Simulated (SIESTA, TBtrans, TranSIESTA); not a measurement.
# Na chain with one C atom in line (relaxed at zero bias, lead layers held): electron transport, part 4 of 4

Which level of theory is enough for the transmission of Na chain with one C atom in line (relaxed at zero bias, lead layers held)? The current runs along the third cell vector; the first and last atoms are layers of the leads.

SIESTA 5.4.2, TranSIESTA 5.4.2 and TBtrans 5.4.2; PBE, numerical atomic orbitals (DZP), PseudoDojo norm-conserving files converted to PSML; other levels are named step by step (the session's first sound run).

So far, transmission at the Fermi level: step 5 (transmission at zero bias, case PBE, DZP) 0.522; step 7 (T(E) at 0 V, case basis TZP) 0.520; step 9 (T(E) at 0 V, case basis TZP, energy shift 0.002 Ry) 0.497. Also open channels of the lead: 1.000 in steps 5, 7 and 9.

## Step 10: Self-consistent junction, 0 V, case periodic cell

This step: PBE, numerical atomic orbitals (DZP), PseudoDojo norm-conserving files converted to PSML; periodic run of the junction (SIESTA 5.4.2).

Changed here: periodic cell. A periodic run needs no contour and no self-energies in its cycle; at zero bias it agrees with the open one where the leads screen well.

Input file DEV.fdf:

```
SystemLabel DEV
NumberOfAtoms 11
NumberOfSpecies 2
%block ChemicalSpeciesLabel
  1 11 Na
  2 6 C
%endblock ChemicalSpeciesLabel
LatticeConstant 1.0 Ang
%block LatticeVectors
  9.000000 0.000000 0.000000
  0.000000 9.000000 0.000000
  0.000000 0.000000 33.988400
%endblock LatticeVectors
AtomicCoordinatesFormat Ang
%block AtomicCoordinatesAndAtomicSpecies
  4.500000 4.500000 1.650000 1
  4.500000 4.500000 4.950000 1
  4.500000 4.500000 8.250000 1
  4.500000 4.500000 11.372530 1
  4.500000 4.500000 14.659329 1
  4.500000 4.500000 16.994198 2
  4.500000 4.500000 19.329071 1
  4.500000 4.500000 22.615872 1
  4.500000 4.500000 25.738400 1
  4.500000 4.500000 29.038400 1
  4.500000 4.500000 32.338400 1
%endblock AtomicCoordinatesAndAtomicSpecies
XC.Functional GGA
XC.Authors PBE
PAO.BasisSize DZP
PAO.EnergyShift 0.01 Ry
PAO.SplitNorm 0.15
Mesh.Cutoff 300 Ry
ElectronicTemperature 300 K
Spin non-polarized
MaxSCFIterations 200
SCF.MustConverge true
SCF.DM.Tolerance 0.0001
SCF.H.Tolerance 0.001 eV
SCF.Mixer.Method Pulay
SCF.Mixer.Weight 0.1
SCF.Mixer.History 10
WriteMullikenPop 1
%block kgrid.MonkhorstPack
  1 0 0 0.0
  0 1 0 0.0
  0 0 5 0.0
%endblock kgrid.MonkhorstPack
%block TS.Elecs
  Left
  Right
%endblock TS.Elecs
%block TS.Elec.Left
  HS ELEC.TSHS
  DM-init bulk
  chemical-potential Left
  semi-inf-direction -A3
  electrode-position 1
  bulk true
  Eta 0.0001 eV
  Out-of-core true
  tbt.Out-of-core false
%endblock TS.Elec.Left
%block TS.Elec.Right
  HS ELEC.TSHS
  DM-init bulk
  chemical-potential Right
  semi-inf-direction +A3
  electrode-position end -1
  bulk true
  Eta 0.0001 eV
  Out-of-core true
  tbt.Out-of-core false
%endblock TS.Elec.Right
%block TS.ChemPots
  Left
  Right
%endblock TS.ChemPots
%block TS.ChemPot.Left
  mu V/2
  contour.eq
    begin
      C-Left
      T-Left
    end
%endblock TS.ChemPot.Left
%block TS.Contour.C-Left
  part circle
  from -80.0 eV + V/2 to -10 kT + V/2
  points 40
  method g-legendre
%endblock TS.Contour.C-Left
%block TS.Contour.T-Left
  part tail
  from prev to inf
  points 10
  method g-fermi
%endblock TS.Contour.T-Left
%block TS.ChemPot.Right
  mu -V/2
  contour.eq
    begin
      C-Right
      T-Right
    end
%endblock TS.ChemPot.Right
%block TS.Contour.C-Right
  part circle
  from -80.0 eV - V/2 to -10 kT - V/2
  points 40
  method g-legendre
%endblock TS.Contour.C-Right
%block TS.Contour.T-Right
  part tail
  from prev to inf
  points 10
  method g-fermi
%endblock TS.Contour.T-Right
TS.Elecs.Neglect.Principal true
TS.Contours.Eq.Pole 2.5 eV
%block TS.Contours.nEq
  neq
%endblock TS.Contours.nEq
%block TS.Contour.nEq.neq
  part line
  from -|V|/2 - 5 kT to |V|/2 + 5 kT
  delta 0.02 eV
  method mid-rule
%endblock TS.Contour.nEq.neq
SaveElectrostaticPotential true
DM.UseSaveDM true
SolutionMethod diagon
TS.HS.Save true
```

Command:

```console
$ OMP_NUM_THREADS=1 mpirun -n 4 siesta DEV.fdf > periodic.scf0.out
```

Output:

```text
[...]
initatomlists: Number of atoms, orbitals, and projectors:     11   103    88
siesta: k-grid: Number of k-points = 3
Attempting to read DM from file... Failed...
InitMesh: MESH = 96 x 96 x 360 = 3317760
[...]
iscf     Eharris(eV)        E_KS(eV)     FreeEng(eV)     dDmax    Ef(eV) dHmax(eV)
[...]
scf:   25   -12581.451314   -12581.451315   -12581.537783  0.002973 -2.758383  0.010633
   scf:   26   -12581.451314   -12581.451315   -12581.537784  0.000078 -2.758373  0.008728
   scf:   27   -12581.451308   -12581.451312   -12581.537787  0.000280 -2.758312  0.000559
   scf:   28   -12581.451313   -12581.451312   -12581.537787  0.000016 -2.758315  0.000371
[...]
SCF Convergence by DM+H criterion
max |DM_out - DM_in|         :     0.0000160330
max |H_out - H_in|      (eV) :     0.0003711869
SCF cycle converged after 28 iterations
siesta:         Total =  -12581.451312
siesta:         Fermi =      -2.758315
dhscf: Vacuum level (max, mean) =    0.324195   -0.003573 eV
Job completed
```

It took 31 s on 4 MPI ranks of Arm Neoverse V1, shared host; peak memory 1.2 GiB.

Counted from each run's Fermi level, the end layer's on-site energies lie 0.068 eV from those of the bulk electrode, a step that scatters a little.

## Step 11: Transmission at zero bias, case periodic cell

This step: PBE, numerical atomic orbitals (DZP), PseudoDojo norm-conserving files converted to PSML; Hamiltonian of the periodic cell between leads' self-energies (TBtrans 5.4.2).

Input file TBT.fdf:

```
TS.Voltage 0 eV
TBT.HS DEV.TSHS
%block TBT.k
  1 0 0 0.0
  0 1 0 0.0
  0 0 1 0.0
%endblock TBT.k
%block TBT.Contour.line
  from -2.0125 eV to 2.0125 eV
  delta 0.025 eV
  method mid-rule
%endblock TBT.Contour.line
TBT.T.Bulk true
TBT.DOS.Gf true
TBT.T.Eig 3
TBT.Elecs.Eta 0.0001 eV
TBT.DOS.A true
TBT.Current.Orb true
%include DEV.fdf
```

Command:

```console
$ OMP_NUM_THREADS=1 mpirun -n 4 tbtrans TBT.fdf > periodic.tbt0.out
```

Output:

```text
[set-up: chosen lines alone; mixer, timer, moment and ruler lines and repeats of a warning are left out throughout]
                           *  WELCOME TO TBtrans  *
reinit: Reading from file TBT.fdf
reinit: System Label: DEV
tbt: Number of transport k-points = 1
tbt: Electronic temperature (reference)             =  300.0000 K
tbt: No applied bias
tbt:           >> Electrodes <<
tbt: >> Left
tbt:   Chemical shift                               =    0.000000 eV
tbt:   Electronic temperature                       =  300.000000 K
[...]
tbt:   Chemical shift                               =    0.000000 eV
tbt:   Electronic temperature                       =  300.000000 K
tbt:   Electrode self-energy imaginary Eta          =  0.1000E-03 eV
ts:              >> TBtrans contour <<
 Left principal cell is perfect!
 Right principal cell is perfect!
Region (5): [A]-device
  [ 4 -- 8 ]
  [ 1 -- 3 ]
  [ 4 -- 5 ]
  [ 9 -- 11 ]
  [ 7 -- 8 ]
Region (3): [TRI] device region
tbt: [memory] sum of electrode and sparse: 199.535 kB
tbt: Estimated file size of DEV.TBT.nc: 1.314 MB
[...]
Currents (ensure entire Fermi function window):
Left -> Right, V [V] / I [A]:  0.00000     V /  0.00000     A
Left -> Right, V [V] / P [W]:  0.00000     V /  0.00000     W
```

The job ended after 0.76 s (4 MPI ranks; peak memory 0.22 GiB).

One spin; set to 0 where a lead has no channel. Transmission against energy, zero at the Fermi level:

```csv
energy (eV),transmission
-2.000,0
-1.800,0
-1.600,0
-1.400,0
-1.200,0
-1.000,0
-0.800,0.928
-0.775,0.928
-0.600,0.784
-0.400,0.591
-0.200,0.468
0.000,0.390
0.200,0.335
0.400,0.292
0.600,0.258
0.800,0.231
1.000,0.209
1.200,0.192
1.400,0.179
1.600,0.165
1.800,0.147
2.000,0.136
```

The conductance is 0.391 G0, 25 % under that of the case PBE, DZP. At the Fermi level one eigenchannel carries it, with T = 0.39.

## Step 12: The junction at zero bias, case basis SZ

This step: PBE, numerical atomic orbitals (SZ), PseudoDojo norm-conserving files converted to PSML; open system by non-equilibrium Green functions (TranSIESTA 5.4.2).

Changed here: basis SZ. A smaller basis is cheaper as a rule and a larger one more complete; the conductance shows what that is worth. The electrode was run again at this level first.

DEV.fdf, as its differences from that of step 10:

```diff
@@ -29,3 +29,3 @@
 XC.Authors PBE
-PAO.BasisSize DZP
+PAO.BasisSize SZ
 PAO.EnergyShift 0.01 Ry
@@ -37,4 +37,6 @@
 SCF.MustConverge true
-SCF.DM.Tolerance 0.0001
-SCF.H.Tolerance 0.001 eV
+SCF.DM.Tolerance 0.002
+SCF.H.Tolerance 0.03 eV
+TS.SCF.DM.Tolerance 0.0001
+TS.SCF.H.Tolerance 2.205e-04 Ry
 SCF.Mixer.Method Pulay
@@ -131,3 +133,5 @@
 DM.UseSaveDM true
-SolutionMethod diagon
-TS.HS.Save true
+SolutionMethod transiesta
+TS.Voltage 0 eV
+TS.SCF.dQ.Converge false
+TS.Contours.nEq.Eta 0.005 eV
```

Command:

```console
$ OMP_NUM_THREADS=1 mpirun -n 4 siesta DEV.fdf > sz.scf0.out
```

Output:

```text
[...]
initatomlists: Number of atoms, orbitals, and projectors:     11    54    88
siesta: k-grid: Number of k-points = 3
ts: Voltage                                         =    0.0000 Volts
Attempting to read DM, EDM from TSDE file... Failed...
Attempting to read DM from file... Failed...
InitMesh: MESH = 96 x 96 x 360 = 3317760
[...]
iscf     Eharris(eV)        E_KS(eV)     FreeEng(eV)     dDmax    Ef(eV) dHmax(eV)
[...]
ts-scf:   56   -14740.321417   -14740.322402   -14740.322402  0.000268 -2.497037  0.005853
[...]
ts-q:    39.752    26.726     0.306    26.726     0.306  0.903E-01
ts-scf:   59   -14740.323206   -14740.323175   -14740.323175  0.000007 -2.497037  0.000172
[...]
SCF Convergence by DM+H criterion
max |DM_out - DM_in|         :     0.0000066539
max |H_out - H_in|      (eV) :     0.0001719053
     Q(TS) - Q(dev)          :     0.0902688443
SCF cycle converged after 59 iterations
Total charge                  [Q]  :     94.09027
Excess charge                [dQ]  :  9.02688E-02
siesta:         Total =  -12576.841213
siesta:         Fermi =      -2.497037
dhscf: Vacuum level (max, mean) =    0.122914   -0.076362 eV
Job completed
```

The job ended after 2.3 min (4 MPI ranks; peak memory 1.1 GiB).

The open region is not held to a fixed charge; it ends 0.090 electron over neutrality, which can shift levels.

## Step 13: Transmission at zero bias, case basis SZ

This step: PBE, numerical atomic orbitals (SZ), PseudoDojo norm-conserving files converted to PSML; open system by non-equilibrium Green functions (TBtrans 5.4.2).

TBT.fdf, as its differences from that of step 11:

```diff
@@ -1,3 +1,2 @@
 TS.Voltage 0 eV
-TBT.HS DEV.TSHS
 %block TBT.k
```

Command:

```console
$ OMP_NUM_THREADS=1 mpirun -n 4 tbtrans TBT.fdf > sz.tbt0.out
```

Output:

```text
[set-up: chosen lines alone; mixer, timer, moment and ruler lines and repeats of a warning are left out throughout]
                           *  WELCOME TO TBtrans  *
reinit: Reading from file TBT.fdf
reinit: System Label: DEV
tbt: Number of transport k-points = 1
tbt: Electronic temperature (reference)             =  300.0000 K
tbt: No applied bias
tbt:           >> Electrodes <<
tbt: >> Left
tbt:   Chemical shift                               =    0.000000 eV
tbt:   Electronic temperature                       =  300.000000 K
[...]
tbt:   Chemical shift                               =    0.000000 eV
tbt:   Electronic temperature                       =  300.000000 K
tbt:   Electrode self-energy imaginary Eta          =  0.1000E-03 eV
ts:              >> TBtrans contour <<
 Left principal cell is perfect!
 Right principal cell is perfect!
Region (5): [A]-device
  [ 4 -- 8 ]
  [ 1 -- 3 ]
  [ 4 -- 5 ]
  [ 9 -- 11 ]
  [ 7 -- 8 ]
Region (4): [TRI] device region
tbt: [memory] sum of electrode and sparse: 34.562 kB
tbt: Estimated file size of DEV.TBT.nc: 236.820 kB
[...]
Currents (ensure entire Fermi function window):
Left -> Right, V [V] / I [A]:  0.00000     V /  0.00000     A
Left -> Right, V [V] / P [W]:  0.00000     V /  0.00000     W
```

The job ended after 0.67 s (4 MPI ranks; peak memory 0.22 GiB).

One spin; set to 0 where a lead has no channel. Table of transmission by energy, zero at the Fermi level:

energy (eV), transmission and a bar:
```
   -2.000      0.000 
   -1.900      0.000 
   -1.800      0.000 
   -1.700      0.000 
   -1.600      0.000 
   -1.500      0.000 
   -1.400      0.000 
   -1.300      0.000 
   -1.200      0.000 
   -1.100      0.000 
   -1.000      0.000 
   -0.900      0.033 #
   -0.800      0.118 #####
   -0.700      0.264 ############
   -0.600      0.452 ####################
   -0.500      0.603 ###########################
   -0.400      0.668 ##############################
   -0.375      0.672 ##############################
   -0.300      0.659 #############################
   -0.200      0.603 ###########################
   -0.100      0.525 #######################
    0.000      0.448 ####################
    0.100      0.382 #################
    0.200      0.332 ###############
    0.300      0.295 #############
    0.400      0.269 ############
    0.500      0.252 ###########
    0.600      0.242 ###########
    0.700      0.238 ###########
    0.800      0.239 ###########
    0.900      0.243 ###########
    1.000      0.251 ###########
    1.100      0.262 ############
    1.200      0.276 ############
    1.300      0.292 #############
    1.400      0.310 ##############
    1.500      0.329 ###############
    1.600      0.350 ################
    1.700      0.371 #################
    1.800      0.394 ##################
    1.900      0.416 ###################
    2.000      0.439 ####################
```

The conductance is 0.449 G0, 14 % under that of the case PBE, DZP. At the Fermi level one eigenchannel carries it, with T = 0.45.

## Step 14: Levels compared

This step: transmission of one junction over levels of basis, functional and code, with cost (SIESTA post-processed).

The levels are set side by side. They share one geometry, unless a row names other leads, so they differ by the settings that each row names.

Times from shared hosts. Ladder, by row:

```csv
level,program,"T at E_F, sum over listed spins",conductance (G0),r.m.s. of T(E) from the first row,"core-minutes, all zero-bias steps"
"PBE, DZP",TBtrans,0.5217,0.5203,0,3.5
basis TZP,TBtrans,0.52,0.5186,0.01755,3.41
"basis TZP, energy shift 0.002 Ry",TBtrans,0.4968,0.4955,0.07988,8.75
periodic cell,TBtrans,0.3901,0.3908,0.1167,2.34
basis SZ,TBtrans,0.4478,0.4491,0.1446,9.32
```

1e-10 stands for smaller values and for energies where a level's lead has no channel. Transmission against energy, zero at the Fermi level:

```csv
energy (eV),"PBE, DZP",basis TZP,"basis TZP, energy shift 0.002 Ry",periodic cell,basis SZ
-2.000,1.0e-10,1.0e-10,1.0e-10,1.0e-10,1.0e-10
-1.900,1.0e-10,1.0e-10,1.0e-10,1.0e-10,1.0e-10
-1.800,1.0e-10,1.0e-10,1.0e-10,1.0e-10,1.0e-10
-1.700,1.0e-10,1.0e-10,1.0e-10,1.0e-10,1.0e-10
-1.600,1.0e-10,1.0e-10,1.0e-10,1.0e-10,1.0e-10
-1.500,1.0e-10,1.0e-10,1.0e-10,1.0e-10,1.0e-10
-1.400,1.0e-10,1.0e-10,1.0e-10,1.0e-10,1.0e-10
-1.300,1.0e-10,1.0e-10,1.0e-10,1.0e-10,1.0e-10
-1.200,1.0e-10,1.0e-10,1.0e-10,1.0e-10,1.0e-10
-1.100,1.0e-10,1.0e-10,1.0e-10,1.0e-10,1.0e-10
-1.000,1.0e-10,1.0e-10,1.0e-10,1.0e-10,1.0e-10
-0.900,1.0e-10,1.0e-10,1.0e-10,1.0e-10,0.0328
-0.850,0.786,0.920,0.320,0.843,0.0686
-0.825,0.968,0.885,0.736,0.910,0.0913
-0.800,0.754,0.658,0.983,0.928,0.118
-0.775,0.601,0.530,0.970,0.928,0.148
-0.700,0.439,0.407,0.715,0.885,0.264
-0.600,0.435,0.417,0.594,0.784,0.452
-0.500,0.496,0.485,0.573,0.679,0.603
-0.400,0.566,0.559,0.578,0.591,0.668
-0.300,0.612,0.608,0.584,0.522,0.659
-0.225,0.620,0.618,0.579,0.480,0.620
-0.200,0.618,0.616,0.575,0.468,0.603
-0.100,0.584,0.582,0.546,0.425,0.525
0.000,0.522,0.520,0.497,0.390,0.448
0.100,0.448,0.446,0.437,0.361,0.382
0.200,0.378,0.376,0.377,0.335,0.332
0.300,0.318,0.316,0.323,0.312,0.295
0.400,0.271,0.269,0.280,0.292,0.269
0.500,0.236,0.234,0.247,0.274,0.252
0.600,0.211,0.209,0.223,0.258,0.242
0.700,0.193,0.192,0.207,0.244,0.238
0.800,0.181,0.180,0.196,0.231,0.239
0.900,0.174,0.173,0.191,0.219,0.243
1.000,0.170,0.170,0.189,0.209,0.251
1.100,0.170,0.170,0.190,0.200,0.262
1.200,0.172,0.172,0.194,0.192,0.276
1.300,0.176,0.177,0.199,0.185,0.292
1.400,0.182,0.182,0.206,0.179,0.310
1.500,0.188,0.189,0.212,0.172,0.329
1.600,0.194,0.195,0.217,0.165,0.350
1.700,0.198,0.199,0.220,0.157,0.371
1.800,0.198,0.198,0.218,0.147,0.394
1.900,0.192,0.192,0.212,0.151,0.416
2.000,0.175,0.175,0.199,0.136,0.439
```

## Step 15: The junction at zero bias: circle = 10

This step: PBE, numerical atomic orbitals (DZP), PseudoDojo norm-conserving files converted to PSML; open system by non-equilibrium Green functions (TranSIESTA 5.4.2).

Changed here: circle 10. The number of points on the complex contour sets how well the equilibrium density is summed.

DEV.fdf, as its differences from that of step 12:

```diff
@@ -29,3 +29,3 @@
 XC.Authors PBE
-PAO.BasisSize SZ
+PAO.BasisSize DZP
 PAO.EnergyShift 0.01 Ry
@@ -91,3 +91,3 @@
   from -80.0 eV + V/2 to -10 kT + V/2
-  points 40
+  points 10
   method g-legendre
@@ -111,3 +111,3 @@
   from -80.0 eV - V/2 to -10 kT - V/2
-  points 40
+  points 10
   method g-legendre
```

Command:

```console
$ OMP_NUM_THREADS=1 mpirun -n 4 siesta DEV.fdf > dzp.v0.scf0.out
```

Output:

```text
[...]
initatomlists: Number of atoms, orbitals, and projectors:     11   103    88
siesta: k-grid: Number of k-points = 3
ts: Voltage                                         =    0.0000 Volts
Attempting to read DM, EDM from TSDE file... Failed...
Attempting to read DM from file... Failed...
InitMesh: MESH = 96 x 96 x 360 = 3317760
[...]
iscf     Eharris(eV)        E_KS(eV)     FreeEng(eV)     dDmax    Ef(eV) dHmax(eV)
[...]
ts-scf:   23   -14716.416507   -14716.450922   -14716.450922  0.007962 -2.692907  0.002537
[...]
ts-q:    39.831    26.670     0.302    26.670     0.302  0.104E+00
ts-scf:   26   -14716.450553   -14716.450739   -14716.450739  0.000067 -2.692907  0.000974
[...]
SCF Convergence by DM+H criterion
max |DM_out - DM_in|         :     0.0000673232
max |H_out - H_in|      (eV) :     0.0009735727
     Q(TS) - Q(dev)          :     0.1044057061
SCF cycle converged after 26 iterations
Total charge                  [Q]  :     94.10441
Excess charge                [dQ]  :  1.04406E-01
siesta:         Total =  -12581.204906
siesta:         Fermi =      -2.692907
dhscf: Vacuum level (max, mean) =    0.386560    0.110608 eV
Job completed
```

The job ended after 49 s (4 MPI ranks; peak memory 1.2 GiB).

The open region is not held to a fixed charge; it ends 0.10 electron over neutrality, which is much: levels can be shifted.

## Step 16: T(E) at 0 V: circle = 10

This step: PBE, numerical atomic orbitals (DZP), PseudoDojo norm-conserving files converted to PSML; open system by non-equilibrium Green functions (TBtrans 5.4.2).

TBT.fdf is that of step 13.

Command:

```console
$ OMP_NUM_THREADS=1 mpirun -n 4 tbtrans TBT.fdf > dzp.v0.tbt0.out
```

Output:

```text
[set-up: chosen lines alone; mixer, timer, moment and ruler lines and repeats of a warning are left out throughout]
                           *  WELCOME TO TBtrans  *
reinit: Reading from file TBT.fdf
reinit: System Label: DEV
tbt: Number of transport k-points = 1
tbt: Electronic temperature (reference)             =  300.0000 K
tbt: No applied bias
tbt:           >> Electrodes <<
tbt: >> Left
tbt:   Chemical shift                               =    0.000000 eV
tbt:   Electronic temperature                       =  300.000000 K
[...]
tbt:   Chemical shift                               =    0.000000 eV
tbt:   Electronic temperature                       =  300.000000 K
tbt:   Electrode self-energy imaginary Eta          =  0.1000E-03 eV
ts:              >> TBtrans contour <<
 Left principal cell is perfect!
 Right principal cell is perfect!
Region (5): [A]-device
  [ 4 -- 8 ]
  [ 1 -- 3 ]
  [ 4 -- 5 ]
  [ 9 -- 11 ]
  [ 7 -- 8 ]
Region (3): [TRI] device region
tbt: [memory] sum of electrode and sparse: 199.535 kB
tbt: Estimated file size of DEV.TBT.nc: 1.314 MB
[...]
Currents (ensure entire Fermi function window):
Left -> Right, V [V] / I [A]:  0.00000     V /  0.00000     A
Left -> Right, V [V] / P [W]:  0.00000     V /  0.00000     W
```

Elapsed: 0.82 s, on 4 MPI ranks; peak memory 0.22 GiB.

One spin; set to 0 where a lead has no channel. The transmission by energy, zero at the Fermi level:

```csv
energy (eV),transmission
-2.000,0
-1.900,0
-1.800,0
-1.700,0
-1.600,0
-1.500,0
-1.400,0
-1.300,0
-1.200,0
-1.100,0
-1.000,0
-0.900,0
-0.825,0.963
-0.800,0.742
-0.700,0.430
-0.600,0.428
-0.500,0.490
-0.400,0.562
-0.300,0.610
-0.225,0.620
-0.200,0.618
-0.100,0.585
0.000,0.524
0.100,0.450
0.200,0.379
0.300,0.319
0.400,0.271
0.500,0.236
0.600,0.210
0.700,0.192
0.800,0.180
0.900,0.173
1.000,0.170
1.100,0.169
1.200,0.172
1.300,0.176
1.400,0.182
1.500,0.188
1.600,0.194
1.700,0.198
1.800,0.198
1.900,0.192
2.000,0.176
```

The conductance is 0.522 G0, within 0.5 % of that of the case PBE, DZP. At the Fermi level one eigenchannel carries it, with T = 0.52.

## Step 17: Results

| Property | Result |
| --- | --- |
| conductance, PBE, DZP | 0.520 G₀ |
| conductance, basis TZP | 0.519 G₀ |
| conductance, basis TZP, energy shift 0.002 Ry | 0.495 G₀ |
| conductance, periodic cell | 0.391 G₀ |
| conductance, basis SZ | 0.449 G₀ |
| conductance, circle 10, no harm here | 0.522 G₀ |
| largest force component left on a free atom in the relaxation shown, at its settings | 0.0193 eV/Å |

The conductance is 0.520 G0 by PBE, DZP and spans 0.391 (periodic cell) to 0.520 G0 (PBE, DZP) over the 5 levels of the ladder counted here; side tests aren't counted. So the choice matters moderately. In the case PBE, DZP the junction passes 52 % of what the lead's channels allow. Among rungs that give a conductance the cost spans 2.3 to 9.3 core-minutes on shared hosts, where costs within about 30 % count as alike and the number of cycles enters too; among the ladder's rungs the cheapest within 10 % of the conductance by PBE, DZP is basis TZP or PBE, DZP, a match at the Fermi level that need not hold over the whole curve. The open region's charge is off by over 0.1 electron in 3 of the runs shown, so levels there can be shifted. The leads are evenly spaced chains of single atoms, an idealisation: real ones can dimerise or buckle, and some carry moments. Of the session's 20 records, 5 are not shown: repeated electrode runs and relaxations, cycles of the same form as earlier ones, some side tests of settings, or summaries that rest on unsound runs.

[Logs are printed without paths, hosts, clocks, repeated set-up lines and the standing remarks that a program may print on its own settings, such as how far it seeks lower states.]

[Hosts, paths, dates, database ids (printed as entryN), source tags and the programs' standing remarks are cut or masked in the printed files.]

[The hand estimate by Mott's formula is printed only where it lies within 25 % of the full integral.]
